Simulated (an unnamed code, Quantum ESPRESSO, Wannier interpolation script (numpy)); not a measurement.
# 1 ML Cr on Ta(110), 1 substrate layers: anomalous Hall and Nernst conductivities from Wannier functions

How large a transverse current does the Berry curvature of 1 ML Cr on Ta(110), 1 substrate layers drive, and how does it follow the filling?

Program: the unnamed code. Level of theory: PBE, plane waves, spinors with spin–orbit coupling; Wannier interpolation. Results are calculated unless marked as measured.

## 1. The starting structure

The cell holds 2 atoms: 1 Ta and 1 Cr. Cell: a = 2.860 Å, b = 2.860 Å, c = 16.149 Å, α = 90.0°, β = 90.0°, γ = 109.5°. pseudomorphic film on a typed substrate lattice, hard-sphere layer spacings, unrelaxed, 14 A of vacuum. Vacuum lies along c.

 

## 2. Self-consistent run

Without spin–orbit coupling the anomalous Hall conductivity of a collinear magnet vanishes, so the run uses two-component states. It also sets the energy scale for the windows of the Wannier step. With the coupling on, the direction of the moments lowers the symmetry and decides which components may be finite. A path through the zone is solved too, as a test for the model.

Starting order: parallel moments, majority spin along (0.00, 0.00, 1.00).

Input file input.yaml:

```yaml
crystal:
  lattice:
    - [1.65128, -2.335263, 0.0]
    - [1.65128, 2.335263, 0.0]
    - [0.0, 0.0, 16.148871]
  atoms:
    - { symbol: Ta, position: [0.0, 0.0, 0.433467] }
    - { symbol: Cr, position: [0.5, 0.5, 0.566533], spin: 2.5, spin_axis: [0.0, 0.0, 1.0] }
kpoints:
  mp_grid: { grid: [8, 8, 1], shift: [0.5, 0.5, 0.0] }
  band_path:
    path:
      - [0.0, 0.0, 0.0]
      - [0.5, -0.5, 0.0]
      - [0.6250000459, -0.3749999541, 0.0]
      - [0.3749999541, 0.3749999541, 0.0]
      - [0.0, 0.0, 0.0]
      - [0.5, 0.0, 0.0]
    npoints: 15
scf:
  occupations: { method: fermi_dirac, width: 0.05 }
  n_extra_bands: 27
  max_iter: 120
hamiltonian:
  xc: pbe
  pseudopotentials: { kind: nc_fr }
magnetization:
  noncollinear: true
  spin_orbit: true
basis:
  ecutwfc: 1020.0
output:
  write_bands: true
  eigenvalues: true
checkpoint:
  write: ck
```

Run with:

```console
$ dft run input.yaml --threads 2 --pin off --max-ram 6144MiB --backend cpu --events-out ev --progress --plain --runs-dir out
```

Numbers of over 12 decimals in the logs are rounded to 6 here.

The program printed:

```text
Warning: basis.ecutwfc = 1020 eV is below the records' recommended 1278.935154 eV, and the density's cutoff is lower with it unless basis.ecutrho_ratio is high enough to keep the records' density cutoff: compare with a run at a higher cutoff
scf.n_extra_bands = 27 over 27 filled bands (N_el = 27.0): the run solves 54 bands
Engine: dft, aarch64-unknown-linux-gnu
Pseudopotentials: kind: nc_fr
Pseudopotential: Ta, nc_fr, valence charge 13, recommended cutoff 789.130201 eV (normal), Ta.nc_fr.paw (PseudoDojo's, or run here from an input of PseudoDojo's: the run reads no file of this project's for it)
Pseudopotential: Cr, nc_fr, valence charge 14, recommended cutoff 1278.935154 eV (normal), Cr.nc_fr.paw (PseudoDojo's, or run here from an input of PseudoDojo's: the run reads no file of this project's for it)
Functional definition: PBE
  parameter kappa = 0.804
  parameter beta = 0.066725
  exchange = pbe_x(kappa = kappa, mu = beta*pi^2/3)
  correlation = pbe_c(beta = beta)
Crystal: 2 atoms, lattice volume = 124.546 Å³
Basis set: ecut = 1020 eV, 9285 PW (Γ)
Bands: 54, of which v1, the nominal top of the filled ones, is band 27 counted from 1 (26 counted from 0)
Symmetry: 2 space group operations + 2 with time reversal
Magnetic group: BNS 35.168 (UNI 266), of the structure as read, at distance tolerance 5.0e-5 Å
k-points: 20 of 64 (time reversal used)
Projection manifold: j_resolved (fully-relativistic pseudo-atomic orbitals)
Non-local potential: Ta, projectors of the file, l = 0: 2, l = 1: 4, l = 2: 4, l = 3: 4
Non-local potential: Cr, projectors of the file, l = 0: 2, l = 1: 4, l = 2: 4
Initial density: superposition of atomic densities (neutral atoms: chi_scale 0, normalization atom)
Starting moments: Σ|m| = 2.5 μB on 1 of 2 sites
Initial wavefunctions: pseudopotential atomic-orbital guess
Functional: x = pbe(κ = 0.804, μ = 0.219515), c = pbe(β = 0.066725)
SCF iter   1: F=—  HF=-4197.579271 eV  |F-HF|=—  |Δ(HF+E_count)|=         —  Δρ=1.34e-1  dr2=7.07e1  dr2_m=2.02e0  ethr=3.10e-3  |M|=1.57e0 ∫|m|=1.81e0 μB  |m|>n=1.2e-1 m-floor=1.2e-1 τ_xc=0.0e0 mc-row=1.2e-1  β_m=0.30  ⟨swp⟩=10.7  Hψ=7657  notcnv=0  defer=229
preconditioner: auto → none  [metal: Δε(μ)=0.024 eV  Ē_g=8.166 eV  σ=0.050 eV  W_gap=0.12  n_scr=10 (ndim 8)  ℏωp=11.0 eV  f_vac=0.591  D(μ)=2.77/eV (n_scr^D=10)  sad-step TF]
SCF iter   2: F=—  HF=-4196.206315 eV  |F-HF|=—  |Δ(HF+E_count)|=    1.37e0  Δρ=1.27e-1  dr2=6.30e1  dr2_m=3.40e-1  ethr=3.10e-3  |M|=2.38e0 ∫|m|=2.71e0 μB  |m|>n=2.4e-2 m-floor=2.5e-2 τ_xc=2.0e-3 mc-row=2.5e-2 uncertified=394  β_m=1.00  ⟨swp⟩=4.5  Hψ=2645  notcnv=0  defer=316
SCF iter   3: F=—  HF=-4194.314634 eV  |F-HF|=—  |Δ(HF+E_count)|=    1.89e0  Δρ=6.44e-2  dr2=2.26e1  dr2_m=2.77e-1  ethr=3.10e-3  |M|=2.10e0 ∫|m|=2.48e0 μB  |m|>n=3.2e-2 m-floor=3.2e-2 τ_xc=2.2e-3 mc-row=3.2e-2 uncertified=24621  β_m=0.30  ⟨swp⟩=4.0  Hψ=2302  notcnv=0  defer=321
SCF iter   4: F=—  HF=-4193.705414 eV  |F-HF|=—  |Δ(HF+E_count)|=   6.09e-1  Δρ=2.82e-2  dr2=4.74e0  dr2_m=1.12e-1  ethr=3.10e-3  |M|=2.41e0 ∫|m|=2.98e0 μB  |m|>n=4.5e-2 m-floor=8.9e-2 τ_xc=4.9e-3 mc-row=8.9e-2 uncertified=14471  β_m=1.00  ⟨swp⟩=3.0  Hψ=1520  notcnv=0  defer=328
SCF iter   5: F=—  HF=-4193.834066 eV  |F-HF|=—  |Δ(HF+E_count)|=   1.29e-1  Δρ=2.52e-2  dr2=6.10e0  dr2_m=6.13e-2  ethr=3.10e-3  |M|=2.63e0 ∫|m|=3.22e0 μB  |m|>n=1.2e-3 m-floor=1.2e-3 τ_xc=1.1e-2 mc-row=1.2e-3 uncertified=8442  β_m=1.00  ⟨swp⟩=2.5  Hψ=1243  notcnv=0  defer=327
SCF iter   6: F=—  HF=-4193.702561 eV  |F-HF|=—  |Δ(HF+E_count)|=   1.32e-1  Δρ=1.84e-2  dr2=7.04e-2  dr2_m=9.73e-2  ethr=3.10e-3  |M|=2.97e0 ∫|m|=3.59e0 μB  |m|>n=0.0e0 m-floor=0.0e0 τ_xc=1.8e-2 mc-row=0.0e0 uncertified=1363  β_m=1.00  ⟨swp⟩=2.1  Hψ=1264  notcnv=0  defer=321
SCF iter   7: F=—  HF=-4193.744938 eV  |F-HF|=—  |Δ(HF+E_count)|=   4.24e-2  Δρ=9.64e-3  dr2=7.79e-2  dr2_m=2.66e-2  ethr=2.61e-4  |M|=3.11e0 ∫|m|=3.81e0 μB  |m|>n=0.0e0 m-floor=0.0e0 τ_xc=2.5e-2 mc-row=0.0e0 uncertified=28844  β_m=1.00  ⟨swp⟩=3.5  Hψ=1651  notcnv=0  defer=326
SCF iter   8: F=—  HF=-4193.756325 eV  |F-HF|=—  |Δ(HF+E_count)|=   1.14e-2  Δρ=5.31e-3  dr2=1.11e-2  dr2_m=8.11e-3  ethr=2.61e-4  |M|=3.17e0 ∫|m|=3.94e0 μB  |m|>n=0.0e0 m-floor=0.0e0 τ_xc=2.9e-2 mc-row=0.0e0 uncertified=31014  β_m=0.30  ⟨swp⟩=2.0  Hψ=1137  notcnv=0  defer=326
Mixer restart at iter 8: flushing history
spin-set hold released at iteration 8 (site moments contracting): the magnetisation degrees of freedom join the quasi-Newton model from the next iteration; the mixer history was flushed
SCF iter   9: F=—  HF=-4193.775875 eV  |F-HF|=—  |Δ(HF+E_count)|=   1.95e-2  Δρ=8.83e-3  dr2=5.46e-1  dr2_m=1.48e-3  ethr=4.10e-5  |M|=3.15e0 ∫|m|=3.91e0 μB  |m|>n=6.4e-2 m-floor=6.5e-2 τ_xc=3.1e-2 mc-row=6.5e-2 uncertified=17507  β_m=0.08  ⟨swp⟩=2.2  Hψ=1201  notcnv=0  defer=326  recentre
[...]
SCF iter  15: F=—  HF=-4193.761805 eV  |F-HF|=—  |Δ(HF+E_count)|=   1.94e-3  Δρ=8.52e-4  dr2=3.32e-4  dr2_m=2.10e-4  ethr=1.75e-6  |M|=3.22e0 ∫|m|=4.05e0 μB  |m|>n=6.5e-2 m-floor=6.6e-2 τ_xc=4.1e-2 mc-row=6.6e-2 uncertified=11352  β_m=0.26  ⟨swp⟩=2.1  Hψ=1301  notcnv=0  defer=324
SCF iter  16: F=—  HF=-4193.761745 eV  |F-HF|=—  |Δ(HF+E_count)|=   5.95e-5  Δρ=5.85e-4  dr2=5.84e-5  dr2_m=9.93e-5  ethr=1.23e-6  |M|=3.22e0 ∫|m|=4.05e0 μB  |m|>n=2.8e-2 m-floor=2.8e-2 τ_xc=4.0e-2 mc-row=2.8e-2 uncertified=11286  β_m=0.32  ⟨swp⟩=3.0  Hψ=1449  notcnv=0  defer=324
SCF iter  17: F=—  HF=-4193.761747 eV  |F-HF|=—  |Δ(HF+E_count)|=   1.54e-6  Δρ=1.23e-4  dr2=5.63e-6  dr2_m=5.61e-6  ethr=2.16e-7  |M|=3.22e0 ∫|m|=4.07e0 μB  |m|>n=1.8e-2 m-floor=1.9e-2 τ_xc=4.1e-2 mc-row=1.9e-2 uncertified=11413  β_m=0.46  ⟨swp⟩=2.0  Hψ=1516  notcnv=0  defer=325
SCF iter  18: F=—  HF=-4193.761754 eV  |F-HF|=—  |Δ(HF+E_count)|=   7.03e-6  Δρ=9.75e-5  dr2=3.91e-6  dr2_m=3.40e-6  ethr=2.09e-8  |M|=3.22e0 ∫|m|=4.07e0 μB  |m|>n=2.0e-3 m-floor=2.4e-3 τ_xc=4.0e-2 mc-row=2.4e-3 uncertified=6930  β_m=0.45  ⟨swp⟩=3.0  Hψ=1473  notcnv=0  defer=325
SCF iter  19: F=—  HF=-4193.761756 eV  |F-HF|=—  |Δ(HF+E_count)|=   2.62e-6  Δρ=4.01e-5  dr2=1.94e-6  dr2_m=8.75e-7  ethr=1.45e-8  |M|=3.22e0 ∫|m|=4.07e0 μB  |m|>n=0.0e0 m-floor=0.0e0 τ_xc=4.0e-2 mc-row=0.0e0 uncertified=3252  β_m=0.61  ⟨swp⟩=2.4  Hψ=1305  notcnv=0  defer=325
SCF iter  20: F=—  HF=-4193.761757 eV  |F-HF|=—  |Δ(HF+E_count)|=   1.27e-6  Δρ=3.92e-5  dr2=1.00e-5  dr2_m=3.78e-7  ethr=7.19e-9  |M|=3.22e0 ∫|m|=4.07e0 μB  |m|>n=0.0e0 m-floor=0.0e0 τ_xc=4.0e-2 mc-row=0.0e0 uncertified=2757  β_m=0.54  ⟨swp⟩=2.0  Hψ=973  notcnv=0  defer=325  recentre
SCF iter  21: F=—  HF=-4193.761758 eV  |F-HF|=—  |Δ(HF+E_count)|=   1.14e-7  Δρ=1.58e-5  dr2=2.30e-7  dr2_m=1.17e-7  ethr=7.19e-9  |M|=3.22e0 ∫|m|=4.07e0 μB  |m|>n=0.0e0 m-floor=0.0e0 τ_xc=3.9e-2 mc-row=0.0e0 uncertified=2844  β_m=0.71  ⟨swp⟩=2.0  Hψ=937  notcnv=0  defer=325
SCF iter  22: F=—  HF=-4193.761758 eV  |F-HF|=—  |Δ(HF+E_count)|=   1.72e-7  Δρ=7.24e-6  dr2=1.23e-7  dr2_m=2.45e-8  ethr=3.70e-10  |M|=3.22e0 ∫|m|=4.07e0 μB  |m|>n=0.0e0 m-floor=0.0e0 τ_xc=3.9e-2 mc-row=0.0e0 uncertified=2641  β_m=0.66  ⟨swp⟩=18.3  Hψ=7343  notcnv=0
SCF iter  23: F=—  HF=-4193.761758 eV  |F-HF|=—  |Δ(HF+E_count)|=   2.33e-8  Δρ=4.69e-6  dr2=1.72e-7  dr2_m=1.14e-8  ethr=3.70e-10  |M|=3.22e0 ∫|m|=4.07e0 μB  |m|>n=0.0e0 m-floor=0.0e0 τ_xc=3.9e-2 mc-row=0.0e0 uncertified=2734  β_m=0.54  ⟨swp⟩=5.2  Hψ=2777  notcnv=0
SCF iter  24: F=-4193.761758 eV  HF=-4193.761758 eV  |F-HF|=1.07e-10  |Δ(HF+E_count)|=   1.12e-8  Δρ=1.89e-6  dr2=2.18e-9  dr2_m=1.78e-9  ethr=3.70e-10  |M|=3.22e0 ∫|m|=4.07e0 μB  |m|>n=0.0e0 m-floor=0.0e0 τ_xc=3.9e-2 mc-row=0.0e0 uncertified=2720  ⟨swp⟩=3.0  Hψ=3090  notcnv=0
SCF 1 converged in 24 iterations: F = -4193.761758 eV  dr2 = 2.18e-9
NSCF: frozen V_eff on 76 k-points
SCF converged after 24 iterations
Magnetization: |M| = 3.2201 μB,  M = (-0.0000, +0.0000, +3.2201) μB
Absolute magnetization: 4.0716 μB (∫|m|)
  site 0: m = (+0.0000, +0.0000, -0.2222) μB, |m| = 0.2222 μB  (R = 1.12 Å)
  site 1: m = (-0.0000, -0.0000, +3.1479) μB, |m| = 3.1479 μB  (R = 1.12 Å)
Free energy (F): -4193.761758 eV
Harris-Foulkes:  -4193.761758 eV  (|F-HF|=1.07e-10)
Internal energy: -4193.741010 eV  (E = F + TS)
E sigma→0 (E₀):  -4193.751384 eV
Entropy (-TS):   -0.020747 eV (-10.374 meV/atom)
Fermi energy:    1.741642 eV
--- Per-component energies (eV) ---
  E_band       = -713.534619
  E_kinetic    = 1526.255962
  E_local      = -15876.704997  (includes V_loc(G=0)·N_el)
  E_nonlocal   = -58.285316
  E_hartree    = 7168.020355
  E_xc         = -761.421629
  E_vxc        = -640.844718  (∫ρ·V_xc dr)
  E_ewald      = 3808.394615
  E_smearing   = -0.020747  (= −TS)
  E_closure    = 0.000000  (closes the sum)
  Σ components = -4193.761758   (vs F -4193.761758, Δ=0.00e0)
--- Band table (eV; the first three rows and the last of 20) ---
  k-point 0: bands = [... 23 lower, 0.6869, 0.8737, 1.0882, 1.1003, 1.3980, 1.9537, 2.2166, 2.4836, ... 23 higher]
  k-point 1: bands = [... 23 lower, 0.6185, 0.6984, 0.9511, 1.2595, 1.5576, 1.8178, 2.2374, 2.4598, ... 23 higher]
  k-point 2: bands = [... 23 lower, 0.6810, 0.8506, 1.4201, 1.4745, 1.5884, 1.9911, 2.4049, 2.4862, ... 23 higher]
  k-point 19: bands = [... 23 lower, 0.8373, 1.4216, 1.7607, 1.9617, 2.7528, 2.9717, 3.7303, 3.8297, ... 23 higher]
```

Elapsed: 3.3 min, on 2 threads of Arm Neoverse V2, shared host; peak memory 2 GiB.

Reading the cycles: dr2 is the Hartree energy of the density residual (eV), the measure of convergence; HF is the Harris–Foulkes estimate of the energy, which meets the free energy F at convergence.

Read from the output:

```yaml
fermi_energy: 1.742 eV
magnetization: 3.220 μB
```

Spin moment about the atom, smooth weight 0.5 Å wide by atom:

| atom | x (μB) | y (μB) | z (μB) | size |
| --- | --- | --- | --- | --- |
| Ta1 | 0.00 | 0.00 | -0.19 | 0.19 |
| Cr2 | 0.00 | 0.00 | 2.94 | 2.94 |

The run ends ferromagnetic, in the typed pattern.

The cutoff lies under the one recommended for these potentials, to save time; total energies need not be converged at it.

## 3. Wannier functions

Hall sums need up to millions of k-points, far too many to solve directly. Wannier functions carry the Hamiltonian from a coarse mesh to any point. States in the frozen window are kept exactly on the mesh, and the wide outer window gives the s and p orbitals states to project on.

Trial orbitals: Ta 6s, Ta 6p, Ta 5d, Cr 4s, Cr 4p and Cr 3d (36 spinor functions). The windows are counted from the Fermi energy of the run before: outer to 38.0 eV above it, frozen to 3.0 eV.

input.yaml, the sections that differ from step 2:

```yaml
kpoints:
  mp_grid: { grid: [8, 8, 1], shift: [0.5, 0.5, 0.0] }
checkpoint:
  read: ck
  post_process_only: true
output:
  wannier:
    kmesh: [5, 5, 1]
    projections:
      - { species: Ta, l: s, shell: 6 }
      - { species: Ta, l: p, shell: 6 }
      - { species: Ta, l: d, shell: 5 }
      - { species: Cr, l: s, shell: 4 }
      - { species: Cr, l: p, shell: 4 }
      - { species: Cr, l: d, shell: 3 }
    seedname: w
    disentanglement:
      window: [-5.02, 39.74]
      frozen_window: [-5.02, 4.74]
      conv_tol: 1.0e-07
      mix: 1.0
    minimise: true
    conv_tol: 1.0e-05
    max_iter: 1500
    write_tb: true
    ahc: { kmesh: [20, 20, 1], sigma_tolerance_s_per_cm: 25.0 }
# crystal, scf, hamiltonian, magnetization, basis: as in step 2
```

The program printed:

```text
[...]
Ta: the file doesn't list 6p, so it is added from the neutral free atom
Cr: the file doesn't list 4p, so it is added from the neutral free atom
[...]
Crystal: 2 atoms, lattice volume = 124.546 Å³
Basis set: ecut = 1020 eV, 9285 PW (Γ)
Bands: 54, of which v1, the nominal top of the filled ones, is band 27 counted from 1 (26 counted from 0)
Symmetry: 2 space group operations + 2 with time reversal
[...]
k-points: 20 of 64 (time reversal used)
Projection manifold: j_resolved (fully-relativistic pseudo-atomic orbitals)
[...]
Stability of the state it starts from, as read at its close in the noncollinear treatment: not read negative (Ritz values of 1 − χ₀K, real part plus size of imaginary part, from 0.41 to 0.49, by its mixing steps under the symmetry group of the SCF that read it)
Starting moments: Σ|m| = 2.5 μB on 1 of 2 sites; this step starts from the density that it was given
[...]
NSCF: frozen V_eff on 20 k-points
SCF 1: post-processed at a frozen density
[...]
WARN: eigensolver did not converge (k=6): 1 band(s) unlocked after 2 eigensolves, warm-restarted (20 sweeps on the last) at ethr=2.85e-12 eV (storage-precision floor; scheduled 1.00e-12 eV) (lowest unlocked band 53, counted from 0; max residual 5.04e-5 eV among the unlocked bands, 5.04e-5 eV over every band; other slots of this pass that fall short are told together in one closing line; warning suppressed until the next SCF loop or pass starts)
WARN: eigensolver did not converge in 2 slots of this pass, the one above among them; of largest residual over every band (k=9): 2 band(s) unlocked (lowest unlocked band 52, counted from 0; max residual 4.89e-4 eV among the unlocked bands, 4.89e-4 eV over every band); of lowest unlocked band (k=9): band 52
the Wannier pass solved 11 of the 25 points of its mesh, and has the states at the others by symmetry: states obtained by the crystal's operations at points that were solved too leave a residual of 2.94e-13 eV (read by the count's bands and the next), within 1.67e-5 eV
[...]
post-processed at a frozen density (a non-self-consistent diagonalisation pass)
Frozen density: held to its close (this run's Kohn–Sham map moves it by 1.065 times the closing residual that it is held to, a close tighter than 2.5e-8 e/Å³ being held as that figure; up to 4 times is held)
Magnetization: |M| = 3.2201 μB,  M = (-0.0000, +0.0000, +3.2201) μB
Absolute magnetization: 4.0716 μB (∫|m|)
  site 0: m = (+0.0000, +0.0000, -0.2222) μB, |m| = 0.2222 μB  (R = 1.12 Å)
  site 1: m = (-0.0000, +0.0000, +3.1479) μB, |m| = 3.1479 μB  (R = 1.12 Å)
Free energy (F): -4193.761758 eV
[...]
Internal energy: -4193.741010 eV  (E = F + TS)
E sigma→0 (E₀):  -4193.751384 eV
Entropy (-TS):   -0.020747 eV (-10.374 meV/atom)
Fermi energy:    1.741642 eV
[...]
--- Band table (eV; the first three rows and the last of 20) ---
  k-point 0: bands = [... 23 lower, 0.6869, 0.8737, 1.0882, 1.1003, 1.3980, 1.9537, 2.2166, 2.4836, ... 23 higher]
  k-point 1: bands = [... 23 lower, 0.6185, 0.6984, 0.9511, 1.2595, 1.5576, 1.8178, 2.2374, 2.4598, ... 23 higher]
  k-point 2: bands = [... 23 lower, 0.6810, 0.8506, 1.4201, 1.4745, 1.5884, 1.9911, 2.4049, 2.4862, ... 23 higher]
  k-point 19: bands = [... 23 lower, 0.8373, 1.4216, 1.7607, 1.9617, 2.7528, 2.9717, 3.7303, 3.8297, ... 23 higher]
Wannier search: line search 1 of at most 1500: gauge-dependent spread (as the search counts it) 34.2679772 Å², largest recent change 1.4e1 Å² and fall left 3.2e0 Å² against conv_tol 1.0e-5 Å², 0 stops escaped
WARN: <dir> 38 periodic images of 38 elements of H(R) lie 4.88e-4 to 1.95e-3 Å beyond their element's nearest image, near the 9.77e-4 Å window within which an element is shared among its images; whether they share it moves the interpolated H(k) by 1.1e-2 eV (Frobenius norm, root mean square over the Brillouin zone); at the model's own mesh points H(k) does not change
```

The job ended after 10 min (2 threads; peak memory 2.8 GiB).

Numbers from this step:

- gauge-invariant spread: 32.11 Å²
- total spread: 36.86 Å²
- line searches of the spread: 56
- subspace iterations: 1622
- mean miss of frozen states between mesh points: 0.01254 eV

w.ahc.toml

```text
mesh = [20, 20, 1]
sigma_tolerance_s_per_cm = 25.0
# the errors of sigma are of its sum over the zone: they say nothing of the Wannier model that is summed
dis_n_iter = 1622
dis_converged = true
minimise_n_iter = 56
minimise_converged = true
minimise_end = "settled"
b_vectors_match_mmn = true
fermi_source = "both-meshes"

[[fermi]]
fermi_ev = 1.7364
sigma_source = "wannier-interpolation"
sigma_s_per_cm = [2.6001, -1.9070, -232.2818]

[fermi.scan]
fermi_ev = 1.7364
bz_sum = "stratified"
sigma_s_per_cm = [2.6001, -1.9070, -232.2818]
sigma_error_s_per_cm = [1.6891, 3.7002, 9.4496]
stratified_sigma_s_per_cm = [2.6001, -1.9070, -232.2818]
stratified_standard_error_s_per_cm = [1.6891, 3.7002, 9.4496]
near_crossing_error_s_per_cm = 16.1185
filled_states_min_max = [9, 12]
cells_refined = 0

[fermi.scan.terms_ang2]
omega_bar = [-0.0000, 0.0001, -0.0144]
d_a = [-0.0132, 0.0096, 0.0070]
d_d = [0.0000, 0.0000, 1.1958]
```

The run warns that some states missed the solver's threshold; the test on the path below shows whether that reached the model.

(Part 1 of 3 ends here.)

[Logs and program files are shortened in this print: banners, set-up blocks, solver, clock and traceback lines can be left out without a mark of their own.]

[Logs are printed without paths, hosts, clocks, repeated set-up lines and the standing remarks that a program may print on its own settings, such as how far it seeks lower states.]

[Hosts, paths, dates, database ids (printed as entryN), source tags and the programs' standing remarks are cut or masked in the printed files.]

[Where a cell is said to come from a database of computed structures, the database is the Materials Project.]

[Lattice constants of own cells that a recipe calls measured were typed without a cited source.]

[This study's Quantum ESPRESSO runs used version 7.5.]
